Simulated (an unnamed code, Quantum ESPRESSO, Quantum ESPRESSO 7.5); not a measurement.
**honeycomb AlN, 1 layer: biaxial strain by an ASE script**

Wanted: deformation of the bands of honeycomb AlN, 1 layer, driven from Python.

Method: plane-wave DFT, PBE, GBRV ultrasoft pseudopotentials (geometry by the unnamed code with PAW datasets; geometry under PBE), in Quantum ESPRESSO 7.5.

## (1) The starting structure

The cell holds 2 atoms: 1 N and 1 Al. Cell: a = 3.130 Å, b = 3.130 Å, c = 15.000 Å, α = 90.0°, β = 90.0°, γ = 120.0°. It derives from AlN. Vacuum lies along c.

Structure file:

```
CELL_PARAMETERS angstrom
3.13000 0.00000 0.00000
-1.56500 2.71066 0.00000
0.00000 0.00000 15.00000
ATOMIC_POSITIONS crystal
N 0.66667 0.33333 0.50000
Al 0.33333 0.66667 0.50000
```

This sheet is a model structure: its symmetry is held, and its stability is not tested here.

## (2) Geometry from the unnamed code

A relaxation in the unnamed code fixes the structure of this slab for the runs on it.

input.yaml

```yaml
crystal:
  lattice:
    - [3.13, 0.0, 0.0]
    - [-1.565, 2.7106595138, 0.0]
    - [0.0, 0.0, 15.0]
  atoms:
    - { symbol: "N", position: [0.6666666667, 0.3333333333, 0.5] }
    - { symbol: Al, position: [0.3333333333, 0.6666666667, 0.5] }
kpoints:
  mp_grid: { grid: [12, 12, 1] }
hamiltonian:
  xc: pbe
scf:
  occupations: { method: fermi_dirac, width: 0.05 }
  convergence: { dr2_threshold: 1.0e-08 }
efield:
  axis: 3
  dipole_correction: true
  ramp_position: 0.97
  ramp_width: 0.04
relax:
  f_tol: 0.01
  cell: { fix: [c, alpha, beta] }
output:
  write_potential: true
  write_density: true
  volumetric_format: npy
```

On the command line:

```sh
$ dft run input.yaml --threads 2 --pin off --max-ram 4096MiB --backend cpu --events-out ev --progress --plain --runs-dir out
```

Numbers of over 12 decimals in the logs are rounded to 6 here.

Log:

```text
Warning: relax.cell: scf.convergence.dr2_threshold = 1e-8 eV is looser than the 2e-10 eV advised for a relaxation that steers and ends on the stress (1e-10 eV for each atom of the cell: 2). What an SCF threshold leaves in a stress goes as its square root, and in the free energy as the threshold itself, and one threshold admits the most on a small cell: [figures from the program's tests cut] Set scf.convergence.dr2_threshold to 2e-10 eV or tighter. The threshold is an SCF's pass mark: one that does not reach it within its budget of iterations ends unconverged, or closes short of it on a stop that the run arms, and scf.convergence.dr2_threshold's page says what that costs each kind of run
Engine: dft, x86_64-unknown-linux-gnu
Pseudopotentials: kind: paw
Pseudopotential: N, paw, valence charge 5, recommended cutoff 420 eV (normal), N.paw
Pseudopotential: Al, paw, valence charge 3, recommended cutoff 420 eV (normal), Al.paw
Functional definition: PBE
  parameter kappa = 0.804
  parameter beta = 0.066725
  exchange = pbe_x(kappa = kappa, mu = beta*pi^2/3)
  correlation = pbe_c(beta = beta)
Crystal: 2 atoms, lattice volume = 127.265 Å³
Basis set: ecut = 420 eV, 2475 PW (Γ), exchange–correlation on 48×48×216 points (8 copies of the dense FFT grid, shifted against one another)
Bands: 8, of which v1, the nominal top of the filled ones, is band 4 counted from 1 (3 counted from 0)
Symmetry: 6 space group operations
k-points: 19 of 144 (time reversal used)
Non-local potential: N, projectors of the file, l = 0: 2, l = 1: 2, l = 2: 1
Non-local potential: Al, projectors of the file, l = 0: 2, l = 1: 2, l = 2: 1
PAW form: soft (Blöchl's): semilocal exchange-correlation on the pseudo side does not see the compensation charge
PAW one-centre angular grid: N, 110 points (default); XC on 64 Gauss nodes
PAW one-centre angular grid: Al, 110 points (default); XC on 64 Gauss nodes
Initial density: superposition of atomic densities (neutral atoms: chi_scale 0, normalization atom), corrected by the library's trained network
Initial wavefunctions: pseudopotential atomic-orbital guess
Functional: x = pbe(κ = 0.804, μ = 0.219515), c = pbe(β = 0.066725)
SCF iter   1: F=—  HF=-923.230201 eV  |F-HF|=—  |Δ(HF+E_count)|=         —  Δρ=9.69e-4  dr2=9.53e-4  ethr=1.77e-3  p=0.000 e·Å  D=6.53e-4 V/Å  ΔV_dip=-0.01 eV  dr2_dipole=3.51e-7  V_vac-E_F(+/−)=3.70/3.71 eV  ⟨swp⟩=6.6  Hψ=1370  notcnv=0
efield: sawtooth ramp at fractional position 0.9700 (set: `efield.ramp_position`, or a place that a band, a saddle search or an elastic batch's reference lends), width 0.0400; the density the first Hamiltonian is built on has a dipole p = 0.000 e·Å; the dipole correction subtracts the counter field D = 6.53e-4 V/Å, which shifts the + side's vacuum level by -0.01 eV against the − side's; the planar-averaged density in the ramp window peaks in size at 3.2e-5 e/Å³
preconditioner: auto → none  [insulator: Δε(μ)=2.923 eV  Ē_g=11.494 eV  σ=0.050 eV  W_gap=1.00  n_scr=8 (ndim 8)  ℏωp=9.3 eV  f_vac=0.681  D(μ)=0.00/eV (n_scr^D=0)  ε∞_Penn≈1.7]
SCF iter   2: F=—  HF=-923.232320 eV  |F-HF|=—  |Δ(HF+E_count)|=   2.12e-3  Δρ=4.84e-4  dr2=2.38e-4  ethr=1.19e-5  p=0.000 e·Å  D=1.54e-4 V/Å  ΔV_dip=-0.00 eV  dr2_dipole=1.08e-9  V_vac-E_F(+/−)=3.77/3.78 eV  ⟨swp⟩=2.6  Hψ=458  notcnv=0
SCF iter   3: F=—  HF=-923.233433 eV  |F-HF|=—  |Δ(HF+E_count)|=   1.11e-3  Δρ=3.71e-4  dr2=2.03e-4  ethr=2.97e-6  p=0.000 e·Å  D=2.94e-4 V/Å  ΔV_dip=-0.00 eV  dr2_dipole=2.91e-7  V_vac-E_F(+/−)=3.80/3.81 eV  ⟨swp⟩=2.4  Hψ=314  notcnv=0
SCF iter   4: F=—  HF=-923.233486 eV  |F-HF|=—  |Δ(HF+E_count)|=   5.32e-5  Δρ=2.85e-5  dr2=1.27e-6  ethr=2.53e-6  p=-0.000 e·Å  D=-1.04e-5 V/Å  ΔV_dip=0.00 eV  dr2_dipole=1.06e-9  V_vac-E_F(+/−)=3.83/3.83 eV  ⟨swp⟩=2.2  Hψ=280  notcnv=0
SCF iter   5: F=—  HF=-923.233405 eV  |F-HF|=—  |Δ(HF+E_count)|=   8.05e-5  Δρ=1.10e-5  dr2=1.39e-7  ethr=1.59e-8  p=0.000 e·Å  D=2.14e-5 V/Å  ΔV_dip=-0.00 eV  dr2_dipole=1.88e-9  V_vac-E_F(+/−)=3.83/3.83 eV  ⟨swp⟩=2.4  Hψ=296  notcnv=0
SCF iter   6: F=—  HF=-923.233406 eV  |F-HF|=—  |Δ(HF+E_count)|=   2.95e-7  Δρ=3.00e-6  dr2=8.60e-8  ethr=1.74e-9  p=-0.000 e·Å  D=-7.13e-5 V/Å  ΔV_dip=0.00 eV  dr2_dipole=2.06e-8  V_vac-E_F(+/−)=3.84/3.84 eV  ⟨swp⟩=2.1  Hψ=210  notcnv=0
SCF iter   7: F=-923.233406 eV  HF=-923.233406 eV  |F-HF|=1.53e-8  |Δ(HF+E_count)|=   3.18e-8  Δρ=1.13e-6  dr2=2.24e-9  ethr=1.25e-10  p=0.000 e·Å  D=2.00e-6 V/Å  ΔV_dip=-0.00 eV  dr2_dipole=1.41e-11  V_vac-E_F(+/−)=3.84/3.84 eV  ⟨swp⟩=7.3  Hψ=857  notcnv=0
SCF 1 converged in 7 iterations: F = -923.233406 eV  dr2 = 2.24e-9
  greatest PAW one-centre occupation: 0.790 electrons in one spin orbital (limit 2), on the N atom at site 0 (counted from 0), in its partial waves of l = 0
relax step   1: F+E_penalty+E_count = -923.23340570 eV  Δ(F+E_penalty+E_count) = +0.000e0 eV  max|allowed force component| = 1.169e-5 eV/Å  Δτ_max = 0.0000 Å  P = -0.088 GPa  Ω = 127.265 Å³  fix = [c, alpha, beta]  reactions: c -0.002 GPa  (7 SCF iters, accepted)
Crystal: 2 atoms, lattice volume = 127.153 Å³
Initial density: handed on by an earlier stage of this run
Initial wavefunctions: those handed on with the density
iter 1 solved again at ethr=4.54e-7 eV; its pass at ethr=3.10e-3 eV (dr2=3.63e-5 eV) is discarded
SCF iter   1: F=—  HF=-923.233645 eV  |F-HF|=—  |Δ(HF+E_count)|=         —  Δρ=1.44e-4  dr2=3.63e-5  ethr=4.54e-7  p=0.000 e·Å  D=2.00e-6 V/Å  ΔV_dip=-0.00 eV  dr2_dipole=5.37e-11  V_vac-E_F(+/−)=3.84/3.84 eV  ⟨swp⟩=1.1  Hψ=1227  notcnv=0
efield: sawtooth ramp at fractional position 0.9700 (set: `efield.ramp_position`, or a place that a band, a saddle search or an elastic batch's reference lends), width 0.0400; the density the first Hamiltonian is built on has a dipole p = 0.000 e·Å; the dipole correction subtracts the counter field D = 2.00e-6 V/Å, which shifts the + side's vacuum level by -0.00 eV against the − side's; the planar-averaged density in the ramp window peaks in size at 1.7e-7 e/Å³
preconditioner: auto → none  [insulator: Δε(μ)=2.905 eV  Ē_g=11.536 eV  σ=0.050 eV  W_gap=1.00  n_scr=8 (ndim 8)  ℏωp=9.3 eV  f_vac=0.693  D(μ)=0.00/eV (n_scr^D=0)  ε∞_Penn≈1.7]
SCF iter   2: F=—  HF=-923.233535 eV  |F-HF|=—  |Δ(HF+E_count)|=   1.10e-4  Δρ=1.03e-4  dr2=1.18e-5  ethr=4.53e-7  p=-0.000 e·Å  D=-4.18e-6 V/Å  ΔV_dip=0.00 eV  dr2_dipole=2.96e-11  V_vac-E_F(+/−)=3.83/3.83 eV  ⟨swp⟩=2.0  Hψ=226  notcnv=0
[...]
efield: sawtooth ramp at fractional position 0.9700 (set: `efield.ramp_position`, or a place that a band, a saddle search or an elastic batch's reference lends), width 0.0400; the density the first Hamiltonian is built on has a dipole p = -0.000 e·Å; the dipole correction subtracts the counter field D = -5.24e-8 V/Å, which shifts the + side's vacuum level by +0.00 eV against the − side's; the planar-averaged density in the ramp window peaks in size at 2.0e-7 e/Å³
preconditioner: auto → none  [insulator: Δε(μ)=2.910 eV  Ē_g=11.540 eV  σ=0.050 eV  W_gap=1.00  n_scr=8 (ndim 8)  ℏωp=9.3 eV  f_vac=0.693  D(μ)=0.00/eV (n_scr^D=0)  ε∞_Penn≈1.7]
SCF iter   2: F=—  HF=-923.233628 eV  |F-HF|=—  |Δ(HF+E_count)|=   1.12e-4  Δρ=1.15e-4  dr2=1.47e-5  ethr=5.67e-7  p=0.000 e·Å  D=6.62e-6 V/Å  ΔV_dip=-0.00 eV  dr2_dipole=3.15e-11  V_vac-E_F(+/−)=3.83/3.83 eV  ⟨swp⟩=2.0  Hψ=226  notcnv=0
SCF iter   3: F=—  HF=-923.233623 eV  |F-HF|=—  |Δ(HF+E_count)|=   4.48e-6  Δρ=1.95e-5  dr2=3.14e-7  ethr=1.84e-7  p=0.000 e·Å  D=3.65e-6 V/Å  ΔV_dip=-0.00 eV  dr2_dipole=1.25e-13  V_vac-E_F(+/−)=3.83/3.83 eV  ⟨swp⟩=2.2  Hψ=216  notcnv=0
SCF iter   4: F=—  HF=-923.233622 eV  |F-HF|=—  |Δ(HF+E_count)|=   9.52e-7  Δρ=1.57e-6  dr2=1.83e-9  ethr=1.25e-10  p=0.000 e·Å  D=4.34e-6 V/Å  ΔV_dip=-0.00 eV  dr2_dipole=8.79e-13  V_vac-E_F(+/−)=3.83/3.83 eV  ⟨swp⟩=7.2  Hψ=886  notcnv=0
SCF iter   5: F=-923.233622 eV  HF=-923.233622 eV  |F-HF|=4.00e-11  |Δ(HF+E_count)|=  4.76e-10  Δρ=2.68e-7  dr2=8.34e-11  ethr=2.28e-11  p=0.000 e·Å  D=2.49e-6 V/Å  ΔV_dip=-0.00 eV  dr2_dipole=8.22e-12  V_vac-E_F(+/−)=3.83/3.83 eV  ⟨swp⟩=5.2  Hψ=751  notcnv=0
SCF 3 converged in 5 iterations: F = -923.233622 eV  dr2 = 8.34e-11
relax step   3: F+E_penalty+E_count = -923.23362215 eV  Δ(F+E_penalty+E_count) = -9.031e-5 eV  max|allowed force component| = 3.215e-5 eV/Å  Δτ_max = 0.0000 Å  P = -0.000 GPa  Ω = 127.027 Å³  energy of the carried Pulay correction = +1.189e-4 eV  fix = [c, alpha, beta]  reactions: c -0.001 GPa  (5 SCF iters, accepted)
Initial wavefunctions: pseudopotential atomic-orbital guess (no wavefunctions were taken with the density)
iter 1 solved again at ethr=2.39e-7 eV; its pass at ethr=3.10e-3 eV (dr2=1.91e-5 eV) is discarded
SCF iter   1: F=—  HF=-923.233617 eV  |F-HF|=—  |Δ(HF+E_count)|=         —  Δρ=4.20e-6  dr2=3.28e-9  ethr=2.39e-7  p=0.000 e·Å  D=2.49e-6 V/Å  ΔV_dip=-0.00 eV  dr2_dipole=8.16e-12  V_vac-E_F(+/−)=3.83/3.83 eV  ⟨swp⟩=3.6  Hψ=1895  notcnv=0
efield: sawtooth ramp at fractional position 0.9700 (set: `efield.ramp_position`, or a place that a band, a saddle search or an elastic batch's reference lends), width 0.0400; the density the first Hamiltonian is built on has a dipole p = 0.000 e·Å; the dipole correction subtracts the counter field D = 2.49e-6 V/Å, which shifts the + side's vacuum level by -0.00 eV against the − side's; the planar-averaged density in the ramp window peaks in size at 2.0e-7 e/Å³
eigensolver tolerance schedule: the retry pair's looser diagonalisation over-reported the residual by 5836.32 of it (diagonalisation noise at 0.82 of the residual, at the tolerance the schedule requests for it); recorded, not acted on — ethr = c·dr2/N_el stays at c = 1.0e-1
preconditioner: auto → none  [insulator: Δε(μ)=2.904 eV  Ē_g=11.533 eV  σ=0.050 eV  W_gap=1.00  n_scr=8 (ndim 8)  ℏωp=9.3 eV  f_vac=0.693  D(μ)=0.00/eV (n_scr^D=0)  ε∞_Penn≈1.7]
SCF iter   2: F=—  HF=-923.233515 eV  |F-HF|=—  |Δ(HF+E_count)|=   1.02e-4  Δρ=2.28e-6  dr2=8.43e-10  ethr=4.10e-11  p=0.000 e·Å  D=4.90e-6 V/Å  ΔV_dip=-0.00 eV  dr2_dipole=3.96e-12  V_vac-E_F(+/−)=3.83/3.83 eV  ⟨swp⟩=11.4  Hψ=1206  notcnv=0
SCF iter   3: F=-923.233515 eV  HF=-923.233515 eV  |F-HF|=4.20e-10  |Δ(HF+E_count)|=   3.56e-9  Δρ=8.83e-7  dr2=2.88e-10  ethr=1.05e-11  p=0.000 e·Å  D=2.61e-6 V/Å  ΔV_dip=-0.00 eV  dr2_dipole=6.83e-12  V_vac-E_F(+/−)=3.83/3.83 eV  ⟨swp⟩=5.0  Hψ=749  notcnv=0
SCF 4 converged in 3 iterations: F = -923.233515 eV  dr2 = 2.88e-10
relax step   4: F+E_penalty+E_count = -923.23351520 eV  Δ(F+E_penalty+E_count) = +1.069e-4 eV  max|allowed force component| = 3.287e-5 eV/Å  Δτ_max = 0.0000 Å  P = -0.002 GPa  Ω = 127.027 Å³  fix = [c, alpha, beta]  reactions: c -0.002 GPa  stress off target by 1.88e-3 GPa on what of the cell is left free  SCF on the basis re-selected at this cell (its energy is not comparable with the rows above)  (3 SCF iters)
basis re-selected at this cell: Δ(F+E_penalty+E_count) = +1.069e-4 eV, ΔP = -0.002 GPa vs the last step (what re-selecting the basis moved, of the pressure what is left beyond the Pulay correction that the steps carried, after the strain that the cell walked since its last selection, with what the two solves' SCF thresholds leave and, on support functions, any second-order correction that the steps lacked; it is no m [...]
WARN: The output density's exchange-correlation potential varies sharply where the density is thin. Do not read a vacuum level from v_tot or v_xc, or from such a field of the output density. On a cell that repeats whose density bears no net charge and no dipole along the vacuum's axis use v_es (v_loc + v_h of the components); under efield.dipole_correction with no amplitude use v_es + v_field, which holds any externa [...]
SCF converged after 3 iterations
Free energy (F): -923.233515 eV
Harris-Foulkes:  -923.233515 eV  (|F-HF|=4.20e-10)
Internal energy: -923.233515 eV  (E = F + TS)
E sigma→0 (E₀):  -923.233515 eV
Fermi energy:    -1.789452 eV
Dipole field:    D = 0.000007 V/Å  (p = 0.000005 e·Å, saw-weighted, corrected)
Work function:   Φ+ = 3.8319 eV   Φ− = 3.8320 eV
Levels:          The Fermi level and band energies are counted from a zero that moves with the ramp; work functions are not
--- Per-component energies (eV) ---
  E_band       = -63.964816
  E_kinetic    = 155.740138
  E_local      = -1569.160616  (includes V_loc(G=0)·N_el)
  E_nonlocal   = 55.978054
  E_hartree    = 711.100056
  E_xc         = -100.057428
  E_vxc        = -105.453201  (∫ρ·V_xc dr)
  E_paw        = -595.178965  (= ΣΔE_a)
  E_vpaw       = -23.269047  (= ΣTr[D̂ρ^β])
  E_aug_tail   = 0.000095  (compensation charges beyond the density's cutoff)
  E_efield     = 0.000000  (sawtooth field / dipole correction)
  E_vefield    = -0.000008  (∫n·V_field dr)
  E_ewald      = 418.345151
  E_smearing   = -0.000000  (= −TS)
  E_closure    = -0.000000  (closes the sum)
  Σ components = -923.233515   (vs F -923.233515, Δ=0.00e0)
--- Forces (eV/Å), atoms counted from 1 ---
  atom   1  N      0.00000000    -0.00000000     0.00002806
  atom   2  Al     0.00000000     0.00000000    -0.00003767
  max |Σ_I F_I| component: 9.61e-6 eV/Å
--- Stress (GPa, compression-positive) ---
       -0.001881       0.000000       0.000000
        0.000000      -0.001881      -0.000000
        0.000000      -0.000000      -0.001657
  P = ⅓ Tr σ = -0.0018 GPa (-0.018 kbar)
--- Band table (eV; the first three rows and the last of 19) ---
  k-point 0: bands = ["-16.9495", "-5.5267", "-3.9923", "-3.9923", "-0.3724", "1.6604", "2.0662", "3.5777"]
  k-point 1: bands = ["-16.8753", "-5.4318", "-4.3749", "-4.0479", "-0.1118", "1.7676", "2.2281", "3.7690"]
  k-point 2: bands = ["-16.6628", "-5.2550", "-5.1558", "-4.1944", "0.4850", "2.0626", "2.6882", "4.1190"]
  k-point 18: bands = ["-15.3793", "-7.1056", "-6.8747", "-3.2766", "2.7548", "4.8069", "5.0224", "5.8617"]
--- Relaxed structure (3 steps of the walk, 3 accepted, 1 SCFs on fresh bases) ---
  F+E_penalty+E_count = -923.23351520 eV   max|allowed force component| = 3.287e-5 eV/Å   (the final SCF, on the basis selected at the relaxed cell)
  cell:  # Å, volume = 127.0269 Å³
    - [3.127065, -1.0862255590820618e-19, 0]
    - [-1.563532, 2.708118, 0]
    - [0, 0, 15.0]
  atoms:
    - { symbol: N, position: [0.666667, 0.333333, 0.500000] }
    - { symbol: Al, position: [0.333333, 0.666667, 0.500000] }
```

Run time: 1.4 s. Hardware: 2 threads of AMD EPYC 9R45, shared host; peak memory 0.43 GiB; 2.7 s of CPU time.

Little changed from the start: no atom moved by 0.005 Å and no cell edge by 0.1 %.

Read from the output:

* free energy: -923.2335 eV
* Fermi energy: -1.789 eV
* gap by band count: 2.904 eV
* symmetry operations: 6
* dipole along the normal: 4.93e-6 e·Å
* vacuum level at the upper face over a Fermi level inside the gap: 3.832 eV
* vacuum level at the lower face over a Fermi level inside the gap: 3.832 eV

(Part 1 of 2 ends here.)

[Logs are printed without paths, hosts, clocks, repeated set-up lines and the standing remarks that a program may print on its own settings, such as how far it seeks lower states.]

[Hosts, paths, dates, database ids (printed as entryN), source tags and the programs' standing remarks are cut or masked in the printed files.]

[Maps of the electrostatic potential energy from the unnamed code leave out the sawtooth potential of an applied field or a dipole correction, so their vacuum need not be flat; planar profiles and work functions include it.]
